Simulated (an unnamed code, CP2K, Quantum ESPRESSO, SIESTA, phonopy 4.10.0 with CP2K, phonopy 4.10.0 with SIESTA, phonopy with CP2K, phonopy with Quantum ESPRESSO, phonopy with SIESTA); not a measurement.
# LiY (Pm-3m): zone-centre modes from displaced atoms, part 2 of 2

Wanted: relaxed cell and Γ modes of LiY (Pm-3m), from more than one program.

Quantum ESPRESSO 7.5; DFT LDA, plane waves, GBRV ultrasoft pseudopotentials (first level; the others are named where they enter).

So far, highest optical zone-centre mode (no LO-TO term) (cm⁻¹): step 5 (force constants by phonopy, Quantum ESPRESSO LDA (own cell)) 337.

The structure was built from a prototype and need not be the compound's stable phase.

## (8) Force constants by phonopy, SIESTA LDA TZP (own cell)

Level of this step: DFT LDA, numerical atomic orbitals (TZP), PseudoDojo norm-conserving pseudopotentials converted to PSML (phonopy 4.10.0 with SIESTA).

The input, phonons.py:

```python
import numpy as np
import phonopy

ph = phonopy.load('phonopy_disp.yaml', produce_fc=False, is_nac=False)
f = np.load('forces.npy')
ph.forces = f - f.mean(axis=1, keepdims=True)
ph.produce_force_constants()
ph.symmetrize_force_constants()
ph.run_qpoints([[0, 0, 0]])
print('THz', np.round(ph.qpoints.frequencies[0], 3))
ph.set_irreps([0, 0, 0], degeneracy_tolerance=0.05)
ph.show_irreps()
```

Started as:

```
$ python phonons.py
```

The log of the run:

```text
THz [ 0.     0.     0.    10.184 10.184 10.184]

-------------------------------
  Irreducible representations
-------------------------------
q-point: [0. 0. 0.]
Point group: m-3m
Point group at q-point: m-3m

Original rotation matrices:

     1         2         3         4         5         6
 --------  --------  --------  --------  --------  --------
  1  0  0  -1  0  0   0 -1  0   0  1  0  -1  0  0   1  0  0
  0  1  0   0 -1  0   1  0  0  -1  0  0   0 -1  0   0  1  0
  0  0  1   0  0 -1   0  0  1   0  0 -1   0  0  1   0  0 -1

     7         8         9        10        11        12
 --------  --------  --------  --------  --------  --------
  0  1  0   0 -1  0   1  0  0  -1  0  0   0 -1  0   0  1  0
 -1  0  0   1  0  0   0 -1  0   0  1  0  -1  0  0   1  0  0
  0  0  1   0  0 -1   0  0 -1   0  0  1   0  0 -1   0  0  1

    13        14        15        16        17        18
 --------  --------  --------  --------  --------  --------
 -1  0  0   1  0  0   0  1  0   0 -1  0   0  0  1   0  0 -1
  0  1  0   0 -1  0   1  0  0  -1  0  0   1  0  0  -1  0  0
  0  0 -1   0  0  1   0  0 -1   0  0  1   0  1  0   0 -1  0

    19        20        21        22        23        24
 --------  --------  --------  --------  --------  --------
  0  0  1   0  0 -1   0  0  1   0  0 -1   0  0  1   0  0 -1
  0 -1  0   0  1  0  -1  0  0   1  0  0   0  1  0   0 -1  0
  1  0  0  -1  0  0   0 -1  0   0  1  0  -1  0  0   1  0  0

    25        26        27        28        29        30
 --------  --------  --------  --------  --------  --------
  0  0 -1   0  0  1   0  0 -1   0  0  1   0  0 -1   0  0  1
  1  0  0  -1  0  0   0 -1  0   0  1  0  -1  0  0   1  0  0
  0 -1  0   0  1  0  -1  0  0   1  0  0   0  1  0   0 -1  0

    31        32        33        34        35        36
 --------  --------  --------  --------  --------  --------
  0  0 -1   0  0  1   0  1  0   0 -1  0   1  0  0  -1  0  0
[...]
37        38        39        40        41        42
 --------  --------  --------  --------  --------  --------
[...]
43        44        45        46        47        48
 --------  --------  --------  --------  --------  --------
[...]
Transformation matrix:

 1.000  0.000  0.000
 0.000  1.000  0.000
 0.000  0.000  1.000

Rotation matrices after transformation matrix:

     E         i        C4        S4       C4^2       sgh
 --------  --------  --------  --------  --------  --------
[...]
C4        S4       C4^2       sgh       C2        sgd
 --------  --------  --------  --------  --------  --------
[...]
C4^2       sgh       C2        sgd       C3        S6
 --------  --------  --------  --------  --------  --------
[...]
C2        sgd       C3        S6        C4        S4
 --------  --------  --------  --------  --------  --------
[...]
C3        S6        C2        sgd       C3        S6
 --------  --------  --------  --------  --------  --------
[...]
C4        S4        C3        S6        C4        S4
 --------  --------  --------  --------  --------  --------
[...]
0  1  0   0 -1  0   0  0  1   0  0 -1   0  0  1   0  0 -1
  1  0  0  -1  0  0   1  0  0  -1  0  0   0 -1  0   0  1  0

    C3        S6        C2        sgd       C3        S6
 --------  --------  --------  --------  --------  --------
  0 -1  0   0  1  0  -1  0  0   1  0  0   0 -1  0   0  1  0
  0  0  1   0  0 -1   0  0  1   0  0 -1   0  0 -1   0  0  1
 -1  0  0   1  0  0   0  1  0   0 -1  0   1  0  0  -1  0  0

    C2        sgd       C3        S6        C4        S4
 --------  --------  --------  --------  --------  --------
 -1  0  0   1  0  0   0  1  0   0 -1  0   1  0  0  -1  0  0
  0  0 -1   0  0  1   0  0 -1   0  0  1   0  0 -1   0  0  1
  0 -1  0   0  1  0  -1  0  0   1  0  0   0  1  0   0 -1  0

Character table:

  1 (  -0.000): T1u
    ( 3,   0.0) ( 3, 180.0) ( 1,   0.0) ( 1, 180.0) ( 1, 180.0) ( 1,   0.0)
    ( 1,   0.0) ( 1, 180.0) ( 1, 180.0) ( 1,   0.0) ( 1, 180.0) ( 1,   0.0)
    ( 1, 180.0) ( 1,   0.0) ( 1, 180.0) ( 1,   0.0) ( 0,   0.0) ( 0,   0.0)
    ( 1, 180.0) ( 1,   0.0) ( 0,   0.0) ( 0,   0.0) ( 1,   0.0) ( 1, 180.0)
    ( 0,   0.0) ( 0,   0.0) ( 1, 180.0) ( 1,   0.0) ( 0,   0.0) ( 0,   0.0)
    ( 1,   0.0) ( 1, 180.0) ( 0,   0.0) ( 0,   0.0) ( 1,   0.0) ( 1, 180.0)
    ( 0,   0.0) ( 0,   0.0) ( 1, 180.0) ( 1,   0.0) ( 0,   0.0) ( 0,   0.0)
    ( 1, 180.0) ( 1,   0.0) ( 0,   0.0) ( 0,   0.0) ( 1,   0.0) ( 1, 180.0)

  4 (  10.184): T1u
    ( 3,   0.0) ( 3, 180.0) ( 1,   0.0) ( 1, 180.0) ( 1, 180.0) ( 1,   0.0)
    ( 1,   0.0) ( 1, 180.0) ( 1, 180.0) ( 1,   0.0) ( 1, 180.0) ( 1,   0.0)
    ( 1, 180.0) ( 1,   0.0) ( 1, 180.0) ( 1,   0.0) ( 0,   0.0) ( 0,   0.0)
    ( 1, 180.0) ( 1,   0.0) ( 0,   0.0) ( 0,   0.0) ( 1,   0.0) ( 1, 180.0)
    ( 0,   0.0) ( 0,   0.0) ( 1, 180.0) ( 1,   0.0) ( 0,   0.0) ( 0,   0.0)
    ( 1,   0.0) ( 1, 180.0) ( 0,   0.0) ( 0,   0.0) ( 1,   0.0) ( 1, 180.0)
    ( 0,   0.0) ( 0,   0.0) ( 1, 180.0) ( 1,   0.0) ( 0,   0.0) ( 0,   0.0)
    ( 1, 180.0) ( 1,   0.0) ( 0,   0.0) ( 0,   0.0) ( 1,   0.0) ( 1, 180.0)
```

Worked out from the results:

```yaml
highest_optical_zone_centre_mode_no_lo_to_term: 339.7 cm⁻¹
lowest_optical_zone_centre_mode: 339.7 cm⁻¹
```

No LO-TO term; unit eigenvectors of the mass-weighted matrix. The modes at Γ (shares of kinetic energy by element, %):

```csv
mode,frequency (cm⁻¹),symmetry,Y %,Li %
1,0.0,T1u,93,7
2,0.0,T1u,93,7
3,0.0,T1u,93,7
4,339.7,T1u,7,93
5,339.7,T1u,7,93
6,339.7,T1u,7,93
```

The highest optical mode goes from 337 cm⁻¹ in the first level to 340 cm⁻¹, in a cell 0.3 % smaller, which alone would push it that way.

## (9) Side by side: Quantum ESPRESSO LDA GBRV ultrasoft 45 (own cell) and SIESTA LDA TZP (own cell)

Both runs label their modes, so like is set beside like.

The SIESTA run has an energy shift of 0.005 Ry.

Numbers from this step:

- root-mean-square difference: 3.05 cm⁻¹
- largest difference: 3.05 cm⁻¹

Optical modes, paired by symmetry label. Frequencies side by side, by row:

```csv
q (reciprocal lattice),mode,Quantum ESPRESSO LDA GBRV ultrasoft 45 (own cell) (cm⁻¹),SIESTA LDA TZP (own cell) (cm⁻¹)
0 0 0,4,336.6,339.7
0 0 0,5,336.6,339.7
0 0 0,6,336.6,339.7
```

The largest difference on the solved modes is 3.0 cm⁻¹, 0.91 % of the first level's highest frequency, on a mode that goes from 337 to 340 cm⁻¹.

## (10) Displaced cells, SIESTA LDA SZP

Strictly confined atomic orbitals (SZP) keep the basis small; forces then carry an error of the basis and a ripple from the real-space grid.

This step: DFT LDA, numerical atomic orbitals (SZP), PseudoDojo norm-conserving pseudopotentials converted to PSML (SIESTA 5.4.2).

The input, forces.py:

```python
import os
import numpy as np
from ase.io import read, write
from ase.units import Rydberg
from ase.calculators.siesta import Siesta
from ase.calculators.siesta.parameters import Species
from glob import glob

def calculator(label):
    return Siesta(label='siesta', directory=label, command='mpirun -n 2 siesta < PREFIX.fdf > PREFIX.out', xc='PW92', basis_set='SZP',
                  energy_shift=0.01 * Rydberg, mesh_cutoff=800 * Rydberg, spin='non-polarized', pseudo_path=os.path.abspath('pseudo'), symlink_pseudos=True,
                  species=[Species(symbol=e, basis_set='SZP', pseudopotential=e + '.psml') for e in ['Y', 'Li']],
                  fdf_arguments={'kgrid.MonkhorstPack': ['12 0 0 0.0', '0 12 0 0.0', '0 0 12 0.0'], 'SCF.DM.Tolerance': 1e-6, 'MaxSCFIterations': 200, 'SCF.MustConverge': True,
                                 'ElectronicTemperature': '0.1 eV', 'SCF.Mixer.Weight': 0.2, 'SCF.Mixer.History': 8, 'Diag.ParallelOverK': True, 'PAO.Polarization.NonPerturbative': True,
                                 'Grid.CellSampling': ['0.5 0.5 0.0', '0.5 0.0 0.5', '0.0 0.5 0.5']})

forces = []
for name in sorted(glob('POSCAR-*')):
    atoms = read(name, format='vasp')
    atoms.calc = calculator(name.replace('POSCAR', 'disp'))
    forces.append(atoms.get_forces())
    print(name, 'energy', round(atoms.get_potential_energy(), 6), 'eV  largest force', round(float(abs(forces[-1]).max()), 5), 'eV/A', flush=True)
np.save('forces.npy', np.array(forces))
```

The input, POSCAR:

```
Y  Li
 1.0000000000000000
     3.6244879999999999    0.0000000000000000    0.0000000000000000
     0.0000000000000000    3.6244879999999999    0.0000000000000000
     0.0000000000000000    0.0000000000000000    3.6244879999999999
 Y   Li 
   1   1
Direct
  0.4999999999999999  0.4999999999999999  0.4999999999999999
  0.0000000000000000  0.0000000000000000  0.0000000000000000
```

The input, displace.py:

```python
import phonopy
from phonopy.interface.calculator import read_crystal_structure, write_supercells_with_displacements

cell, info = read_crystal_structure('POSCAR', interface_mode='vasp')
ph = phonopy.Phonopy(cell, supercell_matrix=[1, 1, 1], primitive_matrix='P')
ph.generate_displacements(distance=0.03)
write_supercells_with_displacements('vasp', ph.supercell, ph.supercells_with_displacements)
ph.save('phonopy_disp.yaml')
print(len(ph.supercells_with_displacements), 'displaced supercells of', len(ph.supercell), 'atoms')
```

Started as:

```
$ python displace.py
$ python forces.py
```

The log of the run:

```text
POSCAR-001 energy -1304.134668 eV  largest force 0.08417 eV/A
POSCAR-002 energy -1304.134668 eV  largest force 0.08415 eV/A
```

The largest force component is 0.084 eV/Å.

## (11) Force constants by phonopy, SIESTA LDA SZP

phonons.py is that of step 8.

Started as:

```
$ python phonons.py
```

The log of the run:

```text
THz [-0.    -0.     0.    10.319 10.319 10.319]

-------------------------------
  Irreducible representations
-------------------------------
q-point: [0. 0. 0.]
Point group: m-3m
Point group at q-point: m-3m

Original rotation matrices:

     1         2         3         4         5         6
 --------  --------  --------  --------  --------  --------
  1  0  0  -1  0  0   0 -1  0   0  1  0  -1  0  0   1  0  0
  0  1  0   0 -1  0   1  0  0  -1  0  0   0 -1  0   0  1  0
  0  0  1   0  0 -1   0  0  1   0  0 -1   0  0  1   0  0 -1

     7         8         9        10        11        12
 --------  --------  --------  --------  --------  --------
[...]
13        14        15        16        17        18
 --------  --------  --------  --------  --------  --------
[...]
37        38        39        40        41        42
[...]
43        44        45        46        47        48
[...]
Transformation matrix:

 1.000  0.000  0.000
 0.000  1.000  0.000
 0.000  0.000  1.000

[...]
C4        S4       C4^2       sgh       C2        sgd
[...]
C4^2       sgh       C2        sgd       C3        S6
[...]
C2        sgd       C3        S6        C4        S4
[...]
C3        S6        C2        sgd       C3        S6
[...]
C4        S4        C3        S6        C4        S4
[...]
C3        S6        C2        sgd       C3        S6
 --------  --------  --------  --------  --------  --------
[...]
C2        sgd       C3        S6        C4        S4
 --------  --------  --------  --------  --------  --------
[...]
0  0 -1   0  0  1   0  0 -1   0  0  1   0  0 -1   0  0  1
  0 -1  0   0  1  0  -1  0  0   1  0  0   0  1  0   0 -1  0

Character table:

  1 (  -0.000): T1u
    ( 3,   0.0) ( 3, 180.0) ( 1,   0.0) ( 1, 180.0) ( 1, 180.0) ( 1,   0.0)
    ( 1,   0.0) ( 1, 180.0) ( 1, 180.0) ( 1,   0.0) ( 1, 180.0) ( 1,   0.0)
    ( 1, 180.0) ( 1,   0.0) ( 1, 180.0) ( 1,   0.0) ( 0,   0.0) ( 0,   0.0)
[...]
4 (  10.319): T1u
[...]
( 0,   0.0) ( 0,   0.0) ( 1, 180.0) ( 1,   0.0) ( 0,   0.0) ( 0,   0.0)
    ( 1, 180.0) ( 1,   0.0) ( 0,   0.0) ( 0,   0.0) ( 1,   0.0) ( 1, 180.0)
```

Numbers from this step:

* highest optical zone-centre mode (no LO-TO term): 344.2 cm⁻¹
* lowest optical zone-centre mode: 344.2 cm⁻¹

No LO-TO term; unit eigenvectors of the mass-weighted matrix. The modes at Γ (shares of kinetic energy by element, %):

```csv
mode,frequency (cm⁻¹),symmetry,Y %,Li %
1,0.0,T1u,93,7
2,0.0,T1u,93,7
3,0.0,T1u,93,7
4,344.2,T1u,7,93
5,344.2,T1u,7,93
6,344.2,T1u,7,93
```

The highest optical mode goes from 337 cm⁻¹ in the first level to 344 cm⁻¹ in the same cell.

## (12) Side by side: Quantum ESPRESSO LDA GBRV ultrasoft 45 (own cell) and SIESTA LDA SZP

The SIESTA run has an energy shift of 0.01 Ry.

Numbers from this step:

| Quantity | Value |
| --- | --- |
| root-mean-square difference | 7.57 cm⁻¹ |
| largest difference | 7.57 cm⁻¹ |

Optical modes, paired by symmetry label. Frequencies side by side, by row:

```csv
q (reciprocal lattice),mode,Quantum ESPRESSO LDA GBRV ultrasoft 45 (own cell) (cm⁻¹),SIESTA LDA SZP (cm⁻¹)
0 0 0,4,336.6,344.2
0 0 0,5,336.6,344.2
0 0 0,6,336.6,344.2
```

The largest difference on the solved modes is 7.6 cm⁻¹, 2.2 % of the first level's highest frequency, on a mode that goes from 337 to 344 cm⁻¹.

## (13) Displaced cells, CP2K GFN1-xTB

Extended tight binding keeps a minimal basis and fitted matrix elements, to save cost against DFT; its parameters were fitted to molecules.

This step: GFN1-xTB tight binding, periodic (CP2K 2026.2).

The input, forces.py:

```python
import os
import numpy as np
from ase.io import read, write
from ase.calculators.cp2k import CP2K
from glob import glob

INP = '''&FORCE_EVAL
 &DFT
  &QS
   METHOD xTB
   EPS_DEFAULT 1E-12
   &XTB
    GFN_TYPE 1
    DO_EWALD T
    CHECK_ATOMIC_CHARGES F
   &END
  &END
  &POISSON
   &EWALD
    EWALD_TYPE SPME
    ALPHA 1.0
    GMAX 75
   &END
  &END
  &KPOINTS
   SCHEME MONKHORST-PACK 12 12 12
   GAMMA_CENTERED T
  &END
  &SCF
   EPS_SCF 1E-6
   SCF_GUESS ATOMIC
   ADDED_MOS 8
   &DIAGONALIZATION
   &END
   &MIXING
    METHOD BROYDEN_MIXING
    ALPHA 0.2
    NBUFFER 10
   &END
   &SMEAR
    METHOD FERMI_DIRAC
    ELECTRONIC_TEMPERATURE 1160
   &END
  &END
 &END
&END'''

def calculator(label):
    return CP2K(command='mpirun -n 2 cp2k.psmp -s', label=label, xc=None, basis_set=None, basis_set_file=None, potential_file=None,
                pseudo_potential=None, cutoff=None, max_scf=200, poisson_solver=None, stress_tensor=False, print_level='MEDIUM', inp=INP)

forces = []
for name in sorted(glob('POSCAR-*')):
    atoms = read(name, format='vasp')
    atoms.calc = calculator(name.replace('POSCAR', 'disp'))
    forces.append(atoms.get_forces())
    print(name, 'energy', round(atoms.get_potential_energy(), 6), 'eV  largest force', round(float(abs(forces[-1]).max()), 5), 'eV/A', flush=True)
    atoms.calc.close()
np.save('forces.npy', np.array(forces))
```

POSCAR is that of step 10.

displace.py is that of step 10.

Started as:

```
$ python displace.py
$ python forces.py
```

The log of the run:

```text
POSCAR-001 energy -38.464056 eV  largest force 0.02575 eV/A
POSCAR-002 energy -38.464056 eV  largest force 0.02575 eV/A
```

Worked out from the results:

* net force left over, by displaced cell: 0, 0 eV/Å

The largest force component is 0.026 eV/Å.

## (14) Force constants by phonopy, CP2K GFN1-xTB

phonons.py is that of step 11.

Started as:

```
$ python phonons.py
```

The log of the run:

```text
THz [0.    0.    0.    5.708 5.708 5.708]

-------------------------------
  Irreducible representations
-------------------------------
q-point: [0. 0. 0.]
Point group: m-3m
Point group at q-point: m-3m

Original rotation matrices:

     1         2         3         4         5         6
 --------  --------  --------  --------  --------  --------
  1  0  0  -1  0  0   0 -1  0   0  1  0  -1  0  0   1  0  0
  0  1  0   0 -1  0   1  0  0  -1  0  0   0 -1  0   0  1  0
  0  0  1   0  0 -1   0  0  1   0  0 -1   0  0  1   0  0 -1

     7         8         9        10        11        12
 --------  --------  --------  --------  --------  --------
[...]
13        14        15        16        17        18
 --------  --------  --------  --------  --------  --------
[...]
37        38        39        40        41        42
[...]
43        44        45        46        47        48
[...]
Transformation matrix:

 1.000  0.000  0.000
 0.000  1.000  0.000
 0.000  0.000  1.000

Rotation matrices after transformation matrix:

[...]
C4        S4       C4^2       sgh       C2        sgd
[...]
C4^2       sgh       C2        sgd       C3        S6
[...]
C2        sgd       C3        S6        C4        S4
[...]
C3        S6        C2        sgd       C3        S6
[...]
C4        S4        C3        S6        C4        S4
[...]
C3        S6        C2        sgd       C3        S6
 --------  --------  --------  --------  --------  --------
[...]
C2        sgd       C3        S6        C4        S4
 --------  --------  --------  --------  --------  --------
[...]
0  0 -1   0  0  1   0  0 -1   0  0  1   0  0 -1   0  0  1
  0 -1  0   0  1  0  -1  0  0   1  0  0   0  1  0   0 -1  0

Character table:

  1 (  -0.000): T1u
    ( 3,   0.0) ( 3, 180.0) ( 1,   0.0) ( 1, 180.0) ( 1, 180.0) ( 1,   0.0)
    ( 1,   0.0) ( 1, 180.0) ( 1, 180.0) ( 1,   0.0) ( 1, 180.0) ( 1,   0.0)
    ( 1, 180.0) ( 1,   0.0) ( 1, 180.0) ( 1,   0.0) ( 0,   0.0) ( 0,   0.0)
[...]
4 (   5.708): T1u
[...]
( 0,   0.0) ( 0,   0.0) ( 1, 180.0) ( 1,   0.0) ( 0,   0.0) ( 0,   0.0)
    ( 1, 180.0) ( 1,   0.0) ( 0,   0.0) ( 0,   0.0) ( 1,   0.0) ( 1, 180.0)
```

Worked out from the results:

```yaml
highest_optical_zone_centre_mode_no_lo_to_term: 190.4 cm⁻¹
lowest_optical_zone_centre_mode: 190.4 cm⁻¹
```

No LO-TO term; unit eigenvectors of the mass-weighted matrix. Modes at Γ, with each element's share of the kinetic energy:

```csv
mode,frequency (cm⁻¹),symmetry,Y %,Li %
1,0.0,T1u,93,7
2,0.0,T1u,93,7
3,0.0,T1u,93,7
4,190.4,T1u,7,93
5,190.4,T1u,7,93
6,190.4,T1u,7,93
```

The highest optical mode goes from 337 cm⁻¹ in the first level to 190 cm⁻¹ in the same cell, which was relaxed with LDA and not with GFN1-xTB.

## (15) The two compared: Quantum ESPRESSO LDA GBRV ultrasoft 45 (own cell) and CP2K GFN1-xTB

Worked out from the results:

| Property | Result |
| --- | --- |
| root-mean-square difference | 146.2 cm⁻¹ |
| largest difference | 146.2 cm⁻¹ |

Optical modes, paired by symmetry label. Frequencies side by side, by row:

```csv
q (reciprocal lattice),mode,Quantum ESPRESSO LDA GBRV ultrasoft 45 (own cell) (cm⁻¹),CP2K GFN1-xTB (cm⁻¹)
0 0 0,4,336.6,190.4
0 0 0,5,336.6,190.4
0 0 0,6,336.6,190.4
```

The largest difference on the solved modes is 146.2 cm⁻¹, 43 % of the first level's highest frequency, on a mode that goes from 337 to 190 cm⁻¹.

## (16) The ladder

Results are set side by side.

Optical modes at the zone centre, no LO-TO term. Levels:

```csv
level,volume (Å³/atom),highest (cm⁻¹),median (cm⁻¹),lowest optical (cm⁻¹),imaginary modes
Quantum ESPRESSO LDA GBRV ultrasoft 45 (own cell),23.81,336.6,336.6,336.6,0
SIESTA LDA TZP (own cell),23.73,339.7,339.7,339.7,0
SIESTA LDA SZP,23.81,344.2,344.2,344.2,0
CP2K GFN1-xTB,23.81,190.4,190.4,190.4,0
```

The highest mode spans 190.4 to 344.2 cm⁻¹ over the rows.

## (17) Outcome

| Property | Result |
| --- | --- |
| space group after relaxation | Pm-3m |
| highest and lowest optical mode, Quantum ESPRESSO LDA GBRV ultrasoft 45 (own cell) | 337 and 337 cm⁻¹ |
| highest and lowest optical mode, SIESTA LDA TZP (own cell) | 340 and 340 cm⁻¹ |
| highest and lowest optical mode, SIESTA LDA SZP | 344 and 344 cm⁻¹ |
| highest and lowest optical mode, CP2K GFN1-xTB | 190 and 190 cm⁻¹ |
| highest optical zone-centre mode (no LO-TO term) (first level) | 336.6 cm⁻¹ |

In words: With Quantum ESPRESSO LDA the optical modes of LiY at the zone centre lie at 337 cm⁻¹, so it is stable at Γ. In the first level's cell, SIESTA LDA SZP misses Quantum ESPRESSO LDA GBRV ultrasoft 45 by 2.2 %, and CP2K GFN1-xTB, the farthest, misses it by 43 % of its highest frequency (root mean square). Each in its own relaxed cell, SIESTA LDA TZP misses Quantum ESPRESSO LDA GBRV ultrasoft 45 by 0.91 % of its highest frequency (root mean square). Of the further levels SIESTA LDA TZP (own cell) and SIESTA LDA SZP stand closest, 1.3 % apart by the same measure. No row of the table has an imaginary mode at the zone centre; other wavevectors were not solved. Fitted and semiempirical models are trusted only near the systems that they were fitted to. These are harmonic frequencies at zero temperature: anharmonic shifts and linewidths and thermal expansion are left out. In a metal the frequencies hang on the k mesh and the smearing, most of all near Kohn anomalies. The unnamed code's run uses PAW files made for PBE under another functional. The structure is a hypothetical one, built on a prototype. The electrons are smeared by 0.0999611 and 0.1 eV in the forces, which acts like an electron temperature; in a metal or semimetal, modes can move by several per cent with it and with the k mesh.

[Host names and launcher messages were left out of these logs when they were recorded.]

[Logs are printed without paths, hosts, clocks, repeated set-up lines and the standing remarks that a program may print on its own settings, such as how far it seeks lower states.]

[Hosts, paths, dates, database ids (printed as entryN), source tags and the programs' standing remarks are cut or masked in the printed files.]
